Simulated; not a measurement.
**Collinear magnetic orders of 1 ML Cr on Nb(110), 2 substrate layers**

Aim: find out whether 1 ML Cr on Nb(110), 2 substrate layers carries moments, and which collinear order costs least.

Program: an electronic-structure code. Level of theory: PBE; plane-wave spin-polarised DFT, collinear, PAW, relaxation of atoms; PAW set soft_1. Results are calculated unless marked as measured.

## (1) The structure

The cell holds 3 atoms: 2 Nb and 1 Cr. Cell: a = 2.882 Å, b = 2.882 Å, c = 18.506 Å, α = 90.0°, β = 90.0°, γ = 109.5°. pseudomorphic film on a typed substrate lattice, hard-sphere layer spacings, unrelaxed, 14 A of vacuum. Vacuum lies along c.

As a file:

```cif
data_structure
_symmetry_space_group_name_H-M 'P 1'
_symmetry_Int_Tables_number 1
_cell_length_a 2.8820
_cell_length_b 2.8820
_cell_length_c 18.5061
_cell_angle_alpha 90.000
_cell_angle_beta 90.000
_cell_angle_gamma 109.471
_cell_volume 144.92
loop_
_atom_site_label
_atom_site_type_symbol
_atom_site_fract_x
_atom_site_fract_y
_atom_site_fract_z
_atom_site_occupancy
Nb1 Nb 0.00000 0.00000 0.37825 1
Nb2 Nb 0.50000 0.50000 0.50541 1
Cr3 Cr 0.00000 0.00000 0.62175 1
```

## (2) A first, coarse relaxation

The atoms that the input leaves free are moved downhill until their forces fall under the threshold; the cell stays fixed.

input.yaml reads:

```yaml
crystal:
  lattice:
    - [1.66395, -2.353181, 0.0]
    - [1.66395, 2.353181, 0.0]
    - [0.0, 0.0, 18.506141]
  atoms:
    - { symbol: Nb, position: [0.0, 0.0, 0.378253] }
    - { symbol: Nb, position: [0.5, 0.5, 0.50541] }
    - { symbol: Cr, position: [0.0, 0.0, 0.621747], spin: 2.5 }
magnetization:
  spin_polarized: true
kpoints:
  mp_grid: { grid: [8, 8, 1] }
hamiltonian:
  xc: pbe
  pseudopotentials: { kind: paw, paw: { folder: soft_1 } }
scf:
  occupations: { method: fermi_dirac, width: 0.15 }
  lower_state_search: "off"
relax:
  adjacent_minimum: "off"
  f_tol: 0.05
  max_steps: 40
```

On the command line:

```bash
$ dft run input.yaml --threads 4 --pin off --max-ram 8192MiB --backend cpu --events-out ev --progress --plain --runs-dir out
```

Numbers of over 12 decimals in the logs are rounded to 6 here.

Output:

```text
band count auto-derived: 27 (N_el = 40.0; filled up to band 20; 26 by the electrons, moments and atoms)
Engine: dft, aarch64-unknown-linux-gnu
Pseudopotentials: kind: paw
Pseudopotential: Nb, paw, valence charge 13, recommended cutoff 420 eV (normal), soft_1/Nb.paw
Pseudopotential: Cr, paw, valence charge 14, recommended cutoff 420 eV (normal), soft_1/Cr.paw
Functional definition: PBE
  parameter kappa = 0.804
  parameter beta = 0.066725
  exchange = pbe_x(kappa = kappa, mu = beta*pi^2/3)
  correlation = pbe_c(beta = beta)
Crystal: 3 atoms, lattice volume = 144.924 Å³
Basis set: ecut = 420 eV, 2827 PW (Γ), exchange–correlation on 40×40×250 points (8 copies of the dense FFT grid, shifted against one another)
Bands: 27, of which v1, the nominal top of the filled ones, is band 20 counted from 1 (19 counted from 0)
Symmetry: 4 space group operations
Space group: Cmm2 (ITA 35), of the structure as read, at distance tolerance 5.3e-5 Å
Magnetic group: BNS 35.165 (UNI 263), of the structure as read, at distance tolerance 5.3e-5 Å
k-points: 21 of 64
Non-local potential: Nb, projectors of the file, l = 0: 3, l = 1: 2, l = 2: 2, l = 3: 1
Non-local potential: Cr, projectors of the file, l = 0: 3, l = 1: 2, l = 2: 3, l = 3: 1
PAW form: soft (Blöchl's): semilocal exchange-correlation on the pseudo side does not see the compensation charge
PAW one-centre angular grid: Nb, 590 points (default); XC on 64 Gauss nodes
PAW one-centre angular grid: Cr, 590 points (default); XC on 64 Gauss nodes
Initial density: superposition of atomic densities (neutral atoms: chi_scale 0, normalization atom)
Starting moments: Σ|m| = 2.5 μB on 1 of 3 sites
Initial wavefunctions: pseudopotential atomic-orbital guess
Functional: x = pbe(κ = 0.804, μ = 0.219515), c = pbe(β = 0.066725)
SCF iter   1: F=—  HF=-12484.019928 eV  |F-HF|=—  |Δ(HF+E_count)|=         —  Δρ=1.03e-1 (↑1.03e-1 ↓3.46e-2)  dr2=9.09e1  dr2_m=2.01e0  M=1.586 μB ∫|m|=1.768 μB  β_m=0.30  ethr=3.10e-3  ⟨swp⟩=7.2  Hψ=5264  notcnv=0
preconditioner: auto → LDOS  [metal: Δε(μ)=0.028 eV  Ē_g=4.180 eV  σ=0.150 eV  W_gap=0.05  n_scr=12 (ndim 8)  ℏωp=12.3 eV  f_vac=0.530  D(μ)=3.72/eV (n_scr^D=12)]
spin=Collinear: LDOS preconditioning applied to the charge; magnetization (m = ρ↑ − ρ↓) channel mixes plain (no charge-response kernel on spin).
SCF iter   2: F=—  HF=-12480.701793 eV  |F-HF|=—  |Δ(HF+E_count)|=    3.32e0  Δρ=4.86e-2 (↑4.86e-2 ↓2.59e-2)  dr2=3.45e1  dr2_m=2.97e-1  M=1.993 μB ∫|m|=2.234 μB  β_m=0.30  ethr=3.10e-3  ⟨swp⟩=2.5  Hψ=2602  notcnv=0
SCF iter   3: F=—  HF=-12479.514721 eV  |F-HF|=—  |Δ(HF+E_count)|=    1.19e0  Δρ=2.97e-2 (↑2.97e-2 ↓1.17e-2)  dr2=2.66e0  dr2_m=1.90e-1  M=2.505 μB ∫|m|=2.895 μB  β_m=1.00  ethr=3.10e-3  ⟨swp⟩=3.2  Hψ=2883  notcnv=0
SCF iter   4: F=—  HF=-12479.607920 eV  |F-HF|=—  |Δ(HF+E_count)|=   9.32e-2  Δρ=1.55e-2 (↑1.55e-2 ↓1.08e-2)  dr2=3.71e0  dr2_m=1.70e-2  M=2.474 μB ∫|m|=2.957 μB  β_m=0.30  ethr=3.10e-3  ⟨swp⟩=2.3  Hψ=2220  notcnv=0
SCF iter   5: F=—  HF=-12479.540270 eV  |F-HF|=—  |Δ(HF+E_count)|=   6.76e-2  Δρ=5.28e-3 (↑4.31e-3 ↓5.28e-3)  dr2=3.58e-2  dr2_m=2.32e-2  M=2.627 μB ∫|m|=3.159 μB  β_m=1.00  ethr=3.10e-3  ⟨swp⟩=2.2  Hψ=1428  notcnv=0
SCF iter   6: F=—  HF=-12479.570563 eV  |F-HF|=—  |Δ(HF+E_count)|=   3.03e-2  Δρ=6.43e-3 (↑6.43e-3 ↓3.44e-3)  dr2=3.01e-2  dr2_m=3.10e-2  M=2.808 μB ∫|m|=3.399 μB  β_m=1.00  ethr=8.95e-5  ⟨swp⟩=2.5  Hψ=2083  notcnv=0
SCF iter   7: F=—  HF=-12479.584905 eV  |F-HF|=—  |Δ(HF+E_count)|=   1.43e-2  Δρ=5.26e-3 (↑5.26e-3 ↓1.76e-3)  dr2=4.75e-2  dr2_m=1.51e-2  M=2.929 μB ∫|m|=3.556 μB  β_m=1.00  ethr=7.51e-5  ⟨swp⟩=1.5  Hψ=1188  notcnv=0
SCF iter   8: F=—  HF=-12479.603184 eV  |F-HF|=—  |Δ(HF+E_count)|=   1.83e-2  Δρ=3.38e-3 (↑3.38e-3 ↓2.59e-3)  dr2=6.68e-2  dr2_m=5.75e-4  M=2.948 μB ∫|m|=3.586 μB  β_m=1.00  ethr=7.51e-5  ⟨swp⟩=2.0  Hψ=2074  notcnv=0
SCF iter   9: F=—  HF=-12479.620628 eV  |F-HF|=—  |Δ(HF+E_count)|=   1.74e-2  Δρ=4.32e-3 (↑4.32e-3 ↓2.06e-3)  dr2=1.48e-2  dr2_m=1.33e-2  M=3.040 μB ∫|m|=3.699 μB  β_m=1.00  ethr=7.51e-5  ⟨swp⟩=2.0  Hψ=1771  notcnv=0
SCF iter  10: F=—  HF=-12479.625489 eV  |F-HF|=—  |Δ(HF+E_count)|=   4.86e-3  Δρ=1.99e-3 (↑1.99e-3 ↓7.85e-4)  dr2=4.50e-3  dr2_m=2.49e-3  M=3.082 μB ∫|m|=3.759 μB  β_m=1.00  ethr=3.70e-5  ⟨swp⟩=1.6  Hψ=1238  notcnv=0
SCF iter  11: F=—  HF=-12479.633721 eV  |F-HF|=—  |Δ(HF+E_count)|=   8.23e-3  Δρ=1.40e-3 (↑1.40e-3 ↓5.88e-4)  dr2=2.06e-3  dr2_m=1.26e-3  M=3.112 μB ∫|m|=3.802 μB  β_m=0.30  ethr=1.13e-5  ⟨swp⟩=1.8  Hψ=1259  notcnv=0
Mixer restart at iter 11: flushing history
spin-set hold released at iteration 11 (site moments contracting): the magnetisation degrees of freedom join the quasi-Newton model from the next iteration; the mixer history was flushed
SCF iter  12: F=—  HF=-12479.641262 eV  |F-HF|=—  |Δ(HF+E_count)|=   7.54e-3  Δρ=1.80e-3 (↑1.80e-3 ↓8.00e-4)  dr2=3.78e-3  dr2_m=2.20e-3  M=3.130 μB ∫|m|=3.827 μB  β_m=0.58  ethr=5.16e-6  ⟨swp⟩=2.0  Hψ=1429  notcnv=0
SCF iter  13: F=—  HF=-12479.650994 eV  |F-HF|=—  |Δ(HF+E_count)|=   9.73e-3  Δρ=1.52e-3 (↑1.52e-3 ↓7.19e-4)  dr2=4.26e-3  dr2_m=1.63e-3  M=3.187 μB ∫|m|=3.907 μB  β_m=0.82  ethr=5.16e-6  ⟨swp⟩=2.1  Hψ=1987  notcnv=0
SCF iter  14: F=—  HF=-12479.651712 eV  |F-HF|=—  |Δ(HF+E_count)|=   7.19e-4  Δρ=5.42e-4 (↑5.42e-4 ↓1.06e-4)  dr2=6.24e-4  dr2_m=1.18e-4  M=3.208 μB ∫|m|=3.947 μB  β_m=0.68  ethr=5.16e-6  ⟨swp⟩=1.6  Hψ=1290  notcnv=0
SCF iter  15: F=—  HF=-12479.651715 eV  |F-HF|=—  |Δ(HF+E_count)|=   2.88e-6  Δρ=1.90e-4 (↑1.90e-4 ↓7.68e-5)  dr2=2.96e-5  dr2_m=2.26e-5  M=3.211 μB ∫|m|=3.954 μB  β_m=0.73  ethr=1.56e-7  ⟨swp⟩=3.4  Hψ=4020  notcnv=0
SCF iter  16: F=-12479.651722 eV  HF=-12479.651722 eV  |F-HF|=6.71e-7  |Δ(HF+E_count)|=   6.70e-6  Δρ=2.74e-5 (↑2.28e-5 ↓2.74e-5)  dr2=1.90e-6  dr2_m=7.53e-7  M=3.210 μB ∫|m|=3.954 μB  ethr=7.41e-8  ⟨swp⟩=3.5  Hψ=2856  notcnv=0
SCF 1 converged in 16 iterations: F = -12479.651722 eV  dr2 = 1.90e-6
[...]
relax step   1: F+E_penalty+E_count = -12479.65172249 eV  Δ(F+E_penalty+E_count) = +0.000e0 eV  max|allowed force component| = 4.964e-1 eV/Å  Δτ_max = 0.0000 Å  (16 SCF iters, dr2 threshold 6.25e-5 eV, accepted)
[...]
relax step   2: F+E_penalty+E_count = -12479.66241042 eV  Δ(F+E_penalty+E_count) = -1.069e-2 eV  max|allowed force component| = 6.930e-1 eV/Å  Δτ_max = 0.1929 Å  (7 SCF iters, dr2 threshold 1.54e-5 eV, accepted)
[...]
relax step   4: F+E_penalty+E_count = -12479.70569504 eV  Δ(F+E_penalty+E_count) = -4.242e-4 eV  max|allowed force component| = 1.520e-2 eV/Å  Δτ_max = 0.0078 Å  (7 SCF iters, accepted)
SCF converged after 7 iterations
Magnetization: 3.1222 μB (21.5611 up, 18.4389 down)
Absolute magnetization: 3.8124 μB (∫|ρ↑−ρ↓|, with the PAW one-centre terms)
Spin contamination: 0.3743 ħ² per cell (⟨S²⟩ above its minimum at these occupations)
Per-site moments (μB) at R_I (Å): [(0.045591, 1.155081), (-0.228475, 1.088185), (2.891528, 1.088185)]
Free energy (F): -12479.705695 eV
Harris-Foulkes:  -12479.705695 eV  (|F-HF|=6.23e-9)
Internal energy: -12479.409645 eV  (E = F + TS)
E sigma→0 (E₀):  -12479.557670 eV
Entropy (-TS):   -0.296050 eV (-98.683 meV/atom)
Fermi energy:    3.497698 eV
--- Per-component energies (eV) ---
  E_band       = -870.656471
  E_kinetic    = 1042.879687
  E_local      = -27685.641504  (includes V_loc(G=0)·N_el)
  E_nonlocal   = 239.414019
  E_hartree    = 13294.109161
  E_xc         = -442.714783
  E_vxc        = -542.476163  (∫ρ·V_xc dr)
  E_paw        = -7388.024931  (= ΣΔE_a)
  E_vpaw       = -513.059624  (= ΣTr[D̂ρ^β])
  E_aug_tail   = 0.000889  (compensation charges beyond the density's cutoff)
  E_ewald      = 8460.567817
  E_smearing   = -0.296050  (= −TS)
  E_closure    = 0.000000  (closes the sum)
  Σ components = -12479.705695   (vs F -12479.705695, Δ=0.00e0)
--- Forces (eV/Å), atoms counted from 1 ---
  atom   1  Nb     0.00000000     0.00000000    -0.00450240
  atom   2  Nb     0.00000000     0.00000000     0.01516946
  atom   3  Cr     0.00000000     0.00000000    -0.01075323
  max |Σ_I F_I| component: 8.62e-5 eV/Å
--- Relaxed structure (4 steps of the walk, 4 accepted, 0 SCFs on fresh bases) ---
  F+E_penalty+E_count = -12479.70569504 eV   max|allowed force component| = 1.520e-2 eV/Å
  atoms:
    - { symbol: Nb, position: [0.0, 0.0, 0.383798] }
    - { symbol: Nb, position: [0.5, 0.5, 0.505498] }
    - { symbol: Cr, position: [0.0, 0.0, 0.616113] }
```

Elapsed: 15 s, on 4 threads of Arm Neoverse V1, shared host; peak memory 0.47 GiB; 59 s of CPU time.

The steps of the relaxation:

```csv
step,energy less that of the first step (eV),largest force component (eV/Å)
1,0.0000,0.4964
2,-0.0107,0.6930
3,-0.0535,0.0673
4,-0.0540,0.0152
```

The run keeps the 4 symmetry operations that it works with, so distortions that break them were not tested.

The atoms that moved most (Å):

```csv
atom,dx,dy,dz,length
Cr3,0.000,0.000,-0.104,0.104
Nb1,0.000,0.000,0.103,0.103
```

Final coordinates:

```xyz
3
Lattice="1.6640 -2.3532 0.0000 1.6640 2.3532 0.0000 0.0000 0.0000 18.5061" Properties=species:S:1:pos:R:3
Nb    0.0000    0.0000    7.1026
Nb    1.6640    0.0000    9.3548
Cr    0.0000    0.0000   11.4019
```

The relaxation ends 18 meV an atom lower, with a largest force component of 0.015 eV/Å.

## (3) Relaxation

The relaxation goes on from the geometry reached so far.

input.yaml, the sections that differ from step 2:

```yaml
crystal:
  lattice:
    - [1.66395, -2.353181, 0.0]
    - [1.66395, 2.353181, 0.0]
    - [0.0, 0.0, 18.506141]
  atoms:
    - { symbol: Nb, position: [0.0, 0.0, 0.38379849] }
    - { symbol: Nb, position: [0.5, 0.5, 0.50549827] }
    - { symbol: Cr, position: [0.0, 0.0, 0.61611324], spin: 2.5 }
kpoints:
  mp_grid: { grid: [12, 12, 1] }
relax:
  adjacent_minimum: "off"
  f_tol: 0.01
  max_steps: 60
# magnetization, hamiltonian, scf: as in step 2
```

Output:

```text
[...]
Crystal: 3 atoms, lattice volume = 144.924 Å³
Basis set: ecut = 420 eV, 2827 PW (Γ), exchange–correlation on 40×40×250 points (8 copies of the dense FFT grid, shifted against one another)
Bands: 27, of which v1, the nominal top of the filled ones, is band 20 counted from 1 (19 counted from 0)
Symmetry: 4 space group operations
[...]
k-points: 43 of 144
[...]
Starting moments: Σ|m| = 2.5 μB on 1 of 3 sites
[...]
SCF iter   1: F=—  HF=-12484.201400 eV  |F-HF|=—  |Δ(HF+E_count)|=         —  Δρ=1.02e-1 (↑1.02e-1 ↓3.39e-2)  dr2=8.46e1  dr2_m=2.05e0  M=1.521 μB ∫|m|=1.737 μB  β_m=0.30  ethr=3.10e-3  ⟨swp⟩=7.0  Hψ=10810  notcnv=0
[...]
SCF iter   2: F=—  HF=-12480.797373 eV  |F-HF|=—  |Δ(HF+E_count)|=    3.40e0  Δρ=4.91e-2 (↑4.91e-2 ↓2.47e-2)  dr2=3.13e1  dr2_m=3.42e-1  M=1.912 μB ∫|m|=2.184 μB  β_m=0.30  ethr=3.10e-3  ⟨swp⟩=7.8  Hψ=18363  notcnv=0
automatic band count: the SCF goes on with 32 bands, as 27 were too few: the levels above may hold too much charge
SCF iter   3: F=—  HF=-12479.584344 eV  |F-HF|=—  |Δ(HF+E_count)|=    1.21e0  Δρ=2.31e-2 (↑2.31e-2 ↓1.14e-2)  dr2=1.60e0  dr2_m=1.01e-1  M=2.381 μB ∫|m|=2.773 μB  β_m=1.00  ethr=3.10e-3  ⟨swp⟩=2.7  Hψ=6117  notcnv=0  defer=28
[...]
SCF iter  17: F=-12479.705833 eV  HF=-12479.705833 eV  |F-HF|=2.51e-7  |Δ(HF+E_count)|=   2.60e-6  Δρ=1.52e-5 (↑1.52e-5 ↓1.34e-5)  dr2=8.89e-7  dr2_m=2.05e-7  M=3.129 μB ∫|m|=3.817 μB  ethr=3.96e-9  ⟨swp⟩=2.3  Hψ=8432  notcnv=0
SCF 1 converged in 17 iterations: F = -12479.705833 eV  dr2 = 8.89e-7
[...]
relax step   1: F+E_penalty+E_count = -12479.70583313 eV  Δ(F+E_penalty+E_count) = +0.000e0 eV  max|allowed force component| = 1.581e-2 eV/Å  Δτ_max = 0.0000 Å  (17 SCF iters, dr2 threshold 2.50e-6 eV, accepted)
[...]
relax step   2: F+E_penalty+E_count = -12479.70585209 eV  Δ(F+E_penalty+E_count) = -1.896e-5 eV  max|allowed force component| = 1.015e-2 eV/Å  Δτ_max = 0.0035 Å  (6 SCF iters, accepted)
[...]
relax step   3: F+E_penalty+E_count = -12479.70586295 eV  Δ(F+E_penalty+E_count) = -1.086e-5 eV  max|allowed force component| = 1.979e-3 eV/Å  Δτ_max = 0.0014 Å  (4 SCF iters, accepted)
SCF converged after 4 iterations
Magnetization: 3.1247 μB (21.5623 up, 18.4377 down)
Absolute magnetization: 3.8126 μB (∫|ρ↑−ρ↓|, with the PAW one-centre terms)
[...]
Per-site moments (μB) at R_I (Å): [(0.054518, 1.154728), (-0.230156, 1.087181), (2.877074, 1.087181)]
Free energy (F): -12479.705863 eV
[...]
Internal energy: -12479.408922 eV  (E = F + TS)
E sigma→0 (E₀):  -12479.557392 eV
Entropy (-TS):   -0.296941 eV (-98.980 meV/atom)
Fermi energy:    3.499709 eV
[...]
--- Forces (eV/Å), atoms counted from 1 ---
  atom   1  Nb     0.00000000     0.00000000    -0.00113627
  atom   2  Nb     0.00000000     0.00000000     0.00195875
  atom   3  Cr     0.00000000     0.00000000    -0.00088439
  max |Σ_I F_I| component: 6.19e-5 eV/Å
--- Relaxed structure (3 steps of the walk, 3 accepted, 0 SCFs on fresh bases) ---
  F+E_penalty+E_count = -12479.70586295 eV   max|allowed force component| = 1.979e-3 eV/Å
  atoms:
    - { symbol: Nb, position: [0.0, 0.0, 0.383893] }
    - { symbol: Nb, position: [0.5, 0.5, 0.505536] }
    - { symbol: Cr, position: [0.0, 0.0, 0.615981] }
```

It took 27 s on 4 threads; peak memory 0.62 GiB.

No atom moved by 0.005 Å in the relaxation.

## (4) Order 1, typed as ferro +

The first start has every moment pointing the same way.

input.yaml, the sections that differ from step 3:

```yaml
crystal:
  lattice:
    - [1.66395, -2.353181, 0.0]
    - [1.66395, 2.353181, 0.0]
    - [0.0, 0.0, 18.506141]
  atoms:
    - { symbol: Nb, position: [0.0, 0.0, 0.38389335] }
    - { symbol: Nb, position: [0.5, 0.5, 0.50553559] }
    - { symbol: Cr, position: [0.0, 0.0, 0.61598106], spin: 2.5 }
checkpoint:
  write: ground.run
  compress: false
  write_wavefunctions: false
  write_every: 100000
# magnetization, kpoints, hamiltonian, scf: as in step 3
# relax: removed
```

Output:

```text
[...]
Crystal: 3 atoms, lattice volume = 144.924 Å³
Basis set: ecut = 420 eV, 2827 PW (Γ)
Bands: 27, of which v1, the nominal top of the filled ones, is band 20 counted from 1 (19 counted from 0)
Symmetry: 4 space group operations
[...]
k-points: 43 of 144
[...]
Starting moments: Σ|m| = 2.5 μB on 1 of 3 sites
[...]
SCF iter   1: F=—  HF=-12484.200468 eV  |F-HF|=—  |Δ(HF+E_count)|=         —  Δρ=1.02e-1 (↑1.02e-1 ↓3.38e-2)  dr2=8.43e1  dr2_m=2.05e0  M=1.520 μB ∫|m|=1.737 μB  β_m=0.30  ethr=3.10e-3  ⟨swp⟩=7.0  Hψ=10805  notcnv=0
[...]
SCF iter  19: F=-12479.705845 eV  HF=-12479.705845 eV  |F-HF|=2.75e-9  |Δ(HF+E_count)|=   1.83e-7  Δρ=3.89e-6 (↑3.89e-6 ↓2.69e-6)  dr2=2.01e-8  dr2_m=9.83e-9  M=3.125 μB ∫|m|=3.812 μB  ethr=2.50e-10  ⟨swp⟩=1.3  Hψ=6798  notcnv=0
SCF 1 converged in 19 iterations: F = -12479.705845 eV  dr2 = 2.01e-8
[...]
SCF converged after 19 iterations
Magnetization: 3.1248 μB (21.5624 up, 18.4376 down)
Absolute magnetization: 3.8125 μB (∫|ρ↑−ρ↓|, with the PAW one-centre terms)
[...]
Per-site moments (μB) at R_I (Å): [(0.054639, 1.154728), (-0.230126, 1.087181), (2.876946, 1.087181)]
Free energy (F): -12479.705845 eV
[...]
Internal energy: -12479.408892 eV  (E = F + TS)
E sigma→0 (E₀):  -12479.557369 eV
Entropy (-TS):   -0.296952 eV (-98.984 meV/atom)
Fermi energy:    3.499812 eV
[...]
```

Run time: 17 s. Hardware: 4 threads; peak memory 0.58 GiB.

Reading the cycles: dr2 is the Hartree energy of the density residual (eV), the measure of convergence; HF is the Harris–Foulkes estimate of the energy, which meets the free energy F at convergence.

Site moment by atom:

```csv
atom,site moment (μB)
Nb1,0.05
Nb2,-0.23
Cr3,2.88
```

The run ends ferromagnetic, with moments up to 2.88 μB.

[end of part 1 of 2]

[Logs and program files are shortened in this print: banners, set-up blocks, solver, clock and traceback lines can be left out without a mark of their own.]

[Logs are printed without paths, hosts, clocks, repeated set-up lines and the standing remarks that a program may print on its own settings, such as how far it seeks lower states.]

[Hosts, paths, dates, database ids (printed as entryN), source tags and the programs' standing remarks are cut or masked in the printed files.]

[Where a cell is said to come from a database of computed structures, the database is the Materials Project.]
